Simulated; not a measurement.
# From PBE to G0W0: SnTe (puckered layers in the stacking of the orthorhombic crystal)

How far does one-shot GW move the PBE gap of SnTe (puckered layers in the stacking of the orthorhombic crystal)?

Main program and level: unnamed code; PBE, then G0W0 on it, plane waves, PAW.

## Step 1: Set-up

The cell holds 12 atoms: 6 Sn and 6 Te. Cell: a = 4.550 Å, b = 4.370 Å, c = 57.400 Å, α = 90.0°, β = 90.0°, γ = 90.0°. Regions: layer 1, 4 atoms (2 Sn and 2 Te); layer 2, 4 atoms (2 Sn and 2 Te); layer 3, 4 atoms (2 Sn and 2 Te). Vacuum lies along c.

The start is a generated structure, not a measured one. At the settings of the band run the largest force is still 0.11 eV/Å. Spin-orbit coupling is left out unless a step names it. The Coulomb interaction is cut off across the vacuum.

## Step 2: Relaxation

The structure is relaxed first.

This step: DFT, PBE-D3(BJ), plane waves, PAW; PAW set soft_1.

Contents of input.yaml:

```yaml
crystal:
  lattice:
    - [4.55, 0.0, 0.0]
    - [0.0, 4.37, 0.0]
    - [0.0, 0.0, 57.4]
  atoms:
    - { symbol: Sn, position: [0.09, 0.25, 0.3684250871] }
    - { symbol: Sn, position: [0.59, 0.75, 0.4233867596] }
    - { symbol: Te, position: [0.52, 0.75, 0.3738379791] }
    - { symbol: Te, position: [0.02, 0.25, 0.4179738676] }
    - { symbol: Sn, position: [0.91, 0.75, 0.5274808362] }
    - { symbol: Sn, position: [0.41, 0.25, 0.4725191638] }
    - { symbol: Te, position: [0.48, 0.25, 0.5220679443] }
    - { symbol: Te, position: [0.98, 0.75, 0.4779320557] }
    - { symbol: Sn, position: [0.09, 0.25, 0.5766132404] }
    - { symbol: Sn, position: [0.59, 0.75, 0.6315749129] }
    - { symbol: Te, position: [0.52, 0.75, 0.5820261324] }
    - { symbol: Te, position: [0.02, 0.25, 0.6261620209] }
  periodic: [true, true, false]
kpoints:
  mp_grid: { grid: [6, 6, 1] }
hamiltonian:
  xc: pbe
  dispersion: d3bj
  pseudopotentials: { kind: paw, paw: { folder: soft_1 } }
scf:
  occupations: { method: fermi_dirac, width: 0.02 }
relax:
  f_tol: 0.01
  max_steps: 100
  cell: {}
```

On the command line:

```bash
$ dft run input.yaml --threads 3 --pin off --max-ram 92160MiB --backend cuda --events-out ev --progress --plain --runs-dir out --devices 1 --max-vram 13GiB
```

Numbers of over 12 decimals in the logs are rounded to 6 here.

The log of the run:

```text
GPUs: using 1 of 1 available (devices: 1).
Engine: dft, x86_64-unknown-linux-gnu
Pseudopotentials: kind: paw
Pseudopotential: Sn, paw, valence charge 14, recommended cutoff 420 eV (normal), soft_1/Sn.paw
Pseudopotential: Te, paw, valence charge 16, recommended cutoff 420 eV (normal), soft_1/Te.paw
Functional definition: PBE
  parameter kappa = 0.804
  parameter beta = 0.066725
  exchange = pbe_x(kappa = kappa, mu = beta*pi^2/3)
  correlation = pbe_c(beta = beta)
device memory: the entry about to start is reckoned to put 7.3 GiB on a device that reports 47.1 GiB free (of which the cap on the GPU budget leaves the run 13.0 GiB)
GPU FFT provider: cuFFT
GPU libraries: cuBLAS 13.8.2, cuFFT 12.4.0, cuSOLVER 12.3.4
Crystal: 12 atoms, lattice volume = 1141.313 Å³
Basis set: ecut = 420 eV, 22451 PW (Γ), exchange–correlation on 64×60×768 points (8 copies of the dense FFT grid, shifted against one another)
Bands: 108, of which v1, the nominal top of the filled ones, is band 90 counted from 1 (89 counted from 0)
Symmetry: 4 space group operations
Space group: Pmn21 (ITA 31), of the structure as read, at distance tolerance 1.0e-4 Å
k-points: 16 of 36 (time reversal used)
Non-local potential: Sn, projectors of the file, l = 0: 2, l = 1: 2, l = 2: 2, l = 3: 1
Non-local potential: Te, projectors of the file, l = 0: 2, l = 1: 2, l = 2: 2, l = 3: 1
PAW form: soft (Blöchl's): semilocal exchange-correlation on the pseudo side does not see the compensation charge
PAW one-centre angular grid: Sn, 590 points (default); XC on 64 Gauss nodes
PAW one-centre angular grid: Te, 590 points (default); XC on 64 Gauss nodes
Initial density: superposition of atomic densities (neutral atoms: chi_scale 0, normalization atom)
Initial wavefunctions: pseudopotential atomic-orbital guess
GPU buffer pool allocated for 368640 grid points (all kernels)
GPU transforms: local potential and band sums: pruned to the plane-wave sphere, on 32×30×384
Functional: x = pbe(κ = 0.804, μ = 0.219515), c = pbe(β = 0.066725)
iter 1 solved again at ethr=9.50e-4 eV; its pass at ethr=3.10e-3 eV (dr2=1.71e0 eV) is discarded
SCF iter   1: F=—  HF=-78033.104688 eV  |F-HF|=—  |Δ(HF+E_count)|=         —  Δρ=9.43e-3  dr2=1.72e0  ethr=9.50e-4  ⟨swp⟩=5.0  Hψ=12727  notcnv=0  defer=3
preconditioner: auto → Resta (q_TF=auto, 2.005 Å⁻¹)  ε∞=2.1  [insulator: Δε(μ)=0.503 eV  Ē_g=8.155 eV  σ=0.020 eV  W_gap=1.00  n_scr=152 (ndim 8)  ℏωp=8.5 eV  f_vac=0.665  D(μ)=0.00/eV (n_scr^D=0)  ε∞_Penn≈2.1  vacuum switching on, ρ_ref=4.8e-3 e/Å³]
SCF iter   2: F=—  HF=-78032.815248 eV  |F-HF|=—  |Δ(HF+E_count)|=   2.89e-1  Δρ=4.84e-3  dr2=5.50e-1  ethr=9.50e-4  ⟨swp⟩=4.4  Hψ=3577  notcnv=0  defer=70
SCF iter   3: F=—  HF=-78032.933820 eV  |F-HF|=—  |Δ(HF+E_count)|=   1.19e-1  Δρ=3.03e-3  dr2=1.94e0  ethr=3.06e-4  ⟨swp⟩=4.6  Hψ=3386  notcnv=0  defer=184  recentre
SCF iter   4: F=—  HF=-78032.791845 eV  |F-HF|=—  |Δ(HF+E_count)|=   1.42e-1  Δρ=1.52e-3  dr2=6.14e-2  ethr=3.06e-4  ⟨swp⟩=4.1  Hψ=2855  notcnv=0  defer=182
SCF iter   5: F=—  HF=-78032.791017 eV  |F-HF|=—  |Δ(HF+E_count)|=   8.28e-4  Δρ=3.71e-4  dr2=2.70e-3  ethr=3.41e-5  ⟨swp⟩=3.4  Hψ=2461  notcnv=0  defer=188
SCF iter   6: F=—  HF=-78032.791503 eV  |F-HF|=—  |Δ(HF+E_count)|=   4.86e-4  Δρ=1.90e-4  dr2=3.83e-4  ethr=1.50e-6  ⟨swp⟩=3.5  Hψ=3283  notcnv=0  defer=188
SCF iter   7: F=—  HF=-78032.791543 eV  |F-HF|=—  |Δ(HF+E_count)|=   3.93e-5  Δρ=7.09e-5  dr2=9.81e-5  ethr=2.13e-7  ⟨swp⟩=3.3  Hψ=3561  notcnv=0  defer=188
SCF iter   8: F=—  HF=-78032.792412 eV  |F-HF|=—  |Δ(HF+E_count)|=   8.70e-4  Δρ=2.31e-5  dr2=6.57e-6  ethr=5.45e-8  ⟨swp⟩=2.8  Hψ=2815  notcnv=0  defer=188
SCF iter   9: F=—  HF=-78032.792415 eV  |F-HF|=—  |Δ(HF+E_count)|=   2.63e-6  Δρ=1.14e-5  dr2=2.73e-6  ethr=3.65e-9  ⟨swp⟩=3.1  Hψ=3436  notcnv=0  defer=188
SCF iter  10: F=-78032.792414 eV  HF=-78032.792414 eV  |F-HF|=4.11e-8  |Δ(HF+E_count)|=   5.77e-7  Δρ=2.63e-6  dr2=9.33e-8  ethr=5.56e-11  ⟨swp⟩=6.8  Hψ=9883  notcnv=0
SCF 1 converged in 10 iterations: F = -78032.792414 eV  dr2 = 9.33e-8
  greatest PAW one-centre occupation: 0.998 electrons in one spin orbital (limit 2), on the Te atom at site 7 (counted from 0), in its partial waves of l = 2
relax step   1: F+E_penalty+E_count = -78032.79241429 eV  Δ(F+E_penalty+E_count) = +0.000e0 eV  max|allowed force component| = 5.192e-1 eV/Å  Δτ_max = 0.0000 Å  P = +5.920 N/m  Ω = 1141.313 Å³  fix = [c, alpha, beta]  reactions: c +0.000 N/m  (10 SCF iters, dr2 threshold 1.00e-7 eV, accepted)
[... from here on, the SCF cycles and remarks between the steps are left out ...]
relax step   2: F+E_penalty+E_count = -78032.95496505 eV  Δ(F+E_penalty+E_count) = -1.626e-1 eV  max|allowed force component| = 4.662e-1 eV/Å  Δτ_max = 0.1945 Å  P = -1.840 N/m  Ω = 1206.231 Å³  energy of the carried Pulay correction = -2.330e-3 eV  fix = [c, alpha, beta]  reactions: c +0.000 N/m  (8 SCF iters, dr2 threshold 1.20e-6 eV, accepted)
[...]
relax step   6: F+E_penalty+E_count = -78033.12571036 eV  Δ(F+E_penalty+E_count) = -4.658e-3 eV  max|allowed force component| = 1.665e-2 eV/Å  Δτ_max = 0.0472 Å  P = +0.091 N/m  Ω = 1200.302 Å³  energy of the carried Pulay correction = -2.126e-3 eV  fix = [c, alpha, beta]  reactions: c +0.000 N/m  (7 SCF iters, dr2 threshold 6.92e-8 eV, accepted)
relax step   7: F+E_penalty+E_count = -78033.12824858 eV  Δ(F+E_penalty+E_count) = -2.538e-3 eV  max|allowed force component| = 1.064e-2 eV/Å  Δτ_max = 0.0689 Å  P = -0.022 N/m  Ω = 1201.509 Å³  energy of the carried Pulay correction = -2.167e-3 eV  fix = [c, alpha, beta]  reactions: c +0.000 N/m  (8 SCF iters, dr2 threshold 1.73e-8 eV, accepted)
relax step   8: F+E_penalty+E_count = -78033.12824778 eV  Δ(F+E_penalty+E_count) = +7.997e-7 eV  max|allowed force component| = 1.333e-2 eV/Å  Δτ_max = 0.0147 Å  P = +0.058 N/m  Ω = 1201.611 Å³  energy of the carried Pulay correction = -2.171e-3 eV  fix = [c, alpha, beta]  reactions: c +0.000 N/m  (8 SCF iters, dr2 threshold 7.07e-9 eV, accepted)
relax step   9: F+E_penalty+E_count = -78033.12841408 eV  Δ(F+E_penalty+E_count) = -1.663e-4 eV  max|allowed force component| = 1.665e-3 eV/Å  Δτ_max = 0.0063 Å  P = +0.007 N/m  Ω = 1201.861 Å³  energy of the carried Pulay correction = -2.179e-3 eV  fix = [c, alpha, beta]  reactions: c +0.000 N/m  (6 SCF iters, dr2 threshold 1.11e-8 eV, accepted)
relax step  10: F+E_penalty+E_count = -78033.13047543 eV  Δ(F+E_penalty+E_count) = -2.061e-3 eV  max|allowed force component| = 1.748e-3 eV/Å  Δτ_max = 0.0000 Å  P = +0.003 N/m  Ω = 1201.861 Å³  fix = [c, alpha, beta]  reactions: c +0.000 N/m  stress off target by 8.33e-3 N/m on what of the cell is left free  SCF on the basis re-selected at this cell (its energy is not comparable with the rows above)  (8 SCF iters)
basis re-selected at this cell: Δ(F+E_penalty+E_count) = -2.061e-3 eV, ΔP = -0.005 N/m vs the last step (what re-selecting the basis moved, of the pressure what is left beyond the Pulay correction that the steps carried, after the strain that the cell walked since its last selection, with what the two solves' SCF thresholds leave and, on support functions, any second-order correction that the steps lacked; it is no measure of the basis error at this ecutwfc). The dense FFT grid was sized anew with the basis: this SCF ran on 32×32×384 points, the steps before it on 32×30×384, so part of this shift can come from that change (see relax.cell in the input reference). [rest of the remark cut]
SCF converged after 8 iterations
Free energy (F): -78033.130475 eV
Harris-Foulkes:  -78033.130475 eV  (|F-HF|=1.16e-9)
Internal energy: -78033.130475 eV  (E = F + TS)
E sigma→0 (E₀):  -78033.130475 eV
Fermi energy:    -3.952184 eV
--- Per-component energies (eV) ---
  E_band       = -4529.139648
  E_kinetic    = 2028.310781
  E_local      = -1186665.330494  (includes V_loc(G=0)·N_el)
  E_nonlocal   = 1267.030536
  E_hartree    = 592119.291214
  E_xc         = -1485.964390
  E_vxc        = -1086.530010  (∫ρ·V_xc dr)
  E_paw        = -54239.585606  (= ΣΔE_a)
  E_vpaw       = -4311.206136  (= ΣTr[D̂ρ^β])
  E_aug_tail   = 0.002304  (compensation charges beyond the density's cutoff)
  E_ewald      = 568947.312481
  E_disp       = -4.197300  (pairwise vdW)
  E_smearing   = -0.000000  (= −TS)
  E_closure    = -0.000000  (closes the sum)
  Σ components = -78033.130475   (vs F -78033.130475, Δ=0.00e0)
--- Forces (eV/Å), atoms counted from 1 ---
  atom   1  Sn     0.00109496     0.00000000     0.00079362
  atom   2  Sn    -0.00057423    -0.00000000     0.00017572
  atom   3  Te    -0.00008180     0.00000000     0.00005499
  atom   4  Te    -0.00039003     0.00000000    -0.00174794
  atom   5  Sn     0.00010190    -0.00000000    -0.00015809
  atom   6  Sn     0.00010190    -0.00000000     0.00015809
  atom   7  Te    -0.00015077     0.00000000    -0.00069698
  atom   8  Te    -0.00015077     0.00000000     0.00069698
  atom   9  Sn    -0.00057423    -0.00000000    -0.00017572
  atom  10  Sn     0.00109496     0.00000000    -0.00079362
  atom  11  Te    -0.00039003     0.00000000     0.00174794
  atom  12  Te    -0.00008180     0.00000000    -0.00005499
  max |Σ_I F_I| component: 6.18e-8 eV/Å
--- 2D stress c σ (N/m, compression-positive) ---
       -0.002911       0.000000       0.000000
        0.000000       0.008325       0.000000
        0.000000       0.000000       0.000000
  P = ½ c Tr σ = 0.0027 N/m
--- Band table (eV; the first three rows and the last of 16) ---
  k-point 0: bands = [... 86 lower, -5.6644, -4.9910, -4.7496, -4.7136, -3.5656, -2.6043, -1.8109, -1.7026, ... 14 higher]
  k-point 1: bands = [... 86 lower, -5.4304, -4.9854, -4.8109, -4.8059, -3.4631, -2.5774, -2.0947, -1.9063, ... 14 higher]
  k-point 2: bands = [... 86 lower, -5.1632, -4.8927, -4.6061, -4.5678, -3.4742, -3.3177, -3.0224, -2.9473, ... 14 higher]
  k-point 15: bands = [... 86 lower, -5.7853, -5.7853, -5.6718, -5.6718, -1.9479, -1.9479, -1.8837, -1.8837, ... 14 higher]
  the weakly bound empty levels are not read free of the cell's end (no_gap_told)
--- Relaxed structure (9 steps of the walk, 9 accepted, 1 SCFs on fresh bases) ---
  F+E_penalty+E_count = -78033.13047543 eV   max|allowed force component| = 1.748e-3 eV/Å   (the final SCF, on the basis selected at the relaxed cell)
  cell:  # Å, volume = 1201.8609 Å³
    - [4.651662, 0.0, 0.0]
    - [0.0, 4.501261, 0.0]
    - [0.0, 0.0, 57.4]
  atoms:
    - { symbol: Sn, position: [0.079449, 0.25, 0.368237] }
    - { symbol: Sn, position: [0.579051, 0.75, 0.420330] }
    - { symbol: Te, position: [0.520538, 0.75, 0.369039] }
    - { symbol: Te, position: [0.018613, 0.25, 0.419051] }
    - { symbol: Sn, position: [0.924022, 0.75, 0.527285] }
    - { symbol: Sn, position: [0.424022, 0.25, 0.472715] }
    - { symbol: Te, position: [0.488327, 0.25, 0.523875] }
    - { symbol: Te, position: [0.988327, 0.75, 0.476125] }
    - { symbol: Sn, position: [0.079051, 0.25, 0.579670] }
    - { symbol: Sn, position: [0.579449, 0.75, 0.631763] }
    - { symbol: Te, position: [0.518613, 0.75, 0.580949] }
    - { symbol: Te, position: [0.020538, 0.25, 0.630961] }
```

Wall time 44 s (1 × NVIDIA H100 80GB HBM3 (shared by 6 runs) with 3 threads of AMD EPYC 7R13 (Zen 3), shared host); peak memory 1.2 GiB.

Relaxation path:

| step | energy less that of the first step (eV) | largest force component (eV/Å) | volume (Å³) |
| --- | --- | --- | --- |
| 1 | 0.0000 | 0.5192 | 1141.31 |
| 2 | -0.1626 | 0.4662 | 1206.23 |
| 3 | -0.3148 | 0.1275 | 1189.15 |
| 4 | -0.3204 | 0.0528 | 1210.28 |
| 5 | -0.3286 | 0.0333 | 1200.40 |
| 6 | -0.3333 | 0.0167 | 1200.30 |
| 7 | -0.3358 | 0.0106 | 1201.51 |
| 8 | -0.3358 | 0.0133 | 1201.61 |
| 9 | -0.3360 | 0.0017 | 1201.86 |
| 10* | -0.3381 | 0.0017 | 1201.86 |

Relaxation steps marked * repeat the geometry before them on a plane-wave basis chosen anew for their cell, so energy and pressure can jump there.

Forces are held to the 4 operations that the run works with; a distortion that breaks them can't arise in this run.

| cell as run | before | after | change |
| --- | --- | --- | --- |
| a (Å) | 4.550 | 4.652 | +2.2 % |
| b (Å) | 4.370 | 4.501 | +3.0 % |

The atoms that moved most (Å, along periodic axes as changes of fractional coordinates times the final cell, across vacuum about the mean position):

| atom | dx | dy | dz | length |
| --- | --- | --- | --- | --- |
| Te3 | 0.003 | 0.000 | -0.275 | 0.275 |
| Te12 | 0.003 | 0.000 | 0.275 | 0.275 |
| Sn9 | -0.051 | 0.000 | 0.175 | 0.183 |
| Sn2 | -0.051 | 0.000 | -0.175 | 0.183 |
| Te7 | 0.039 | 0.000 | 0.104 | 0.111 |
| Te8 | 0.039 | 0.000 | -0.104 | 0.111 |
| Sn5 | 0.065 | 0.000 | -0.011 | 0.066 |
| Sn6 | 0.065 | 0.000 | 0.011 | 0.066 |

The relaxed structure:

```cif
data_structure
_symmetry_space_group_name_H-M 'P 1'
_symmetry_Int_Tables_number 1
_cell_length_a 4.6517
_cell_length_b 4.5013
_cell_length_c 57.4000
_cell_angle_alpha 90.000
_cell_angle_beta 90.000
_cell_angle_gamma 90.000
_cell_volume 1201.86
loop_
_atom_site_label
_atom_site_type_symbol
_atom_site_fract_x
_atom_site_fract_y
_atom_site_fract_z
_atom_site_occupancy
Sn1 Sn 0.07945 0.25000 0.36824 1
Sn2 Sn 0.57905 0.75000 0.42033 1
Te3 Te 0.52054 0.75000 0.36904 1
Te4 Te 0.01861 0.25000 0.41905 1
Sn5 Sn 0.92402 0.75000 0.52729 1
Sn6 Sn 0.42402 0.25000 0.47271 1
Te7 Te 0.48833 0.25000 0.52387 1
Te8 Te 0.98833 0.75000 0.47613 1
Sn9 Sn 0.07905 0.25000 0.57967 1
Sn10 Sn 0.57945 0.75000 0.63176 1
Te11 Te 0.51861 0.75000 0.58095 1
Te12 Te 0.02054 0.25000 0.63096 1
```

The program's warnings for this run: band table not solved further.

[end of part 1 of 3]

[Paths, hosts, dates, memory and timing lines, banners, echoed tables and standing remarks are left out of the program output.]

[Logs are printed without paths, hosts, clocks, repeated set-up lines and the standing remarks that a program may print on its own settings, such as how far it seeks lower states.]

[Runs of the session that timed out or met a known fault of the program may be left out.]

[Cells called generated may have been cut or substituted from an entry of the Crystallography Open Database or the Materials Project.]

[Hosts, paths, dates, database ids (printed as entryN), source tags and the programs' standing remarks are cut or masked in the printed files.]
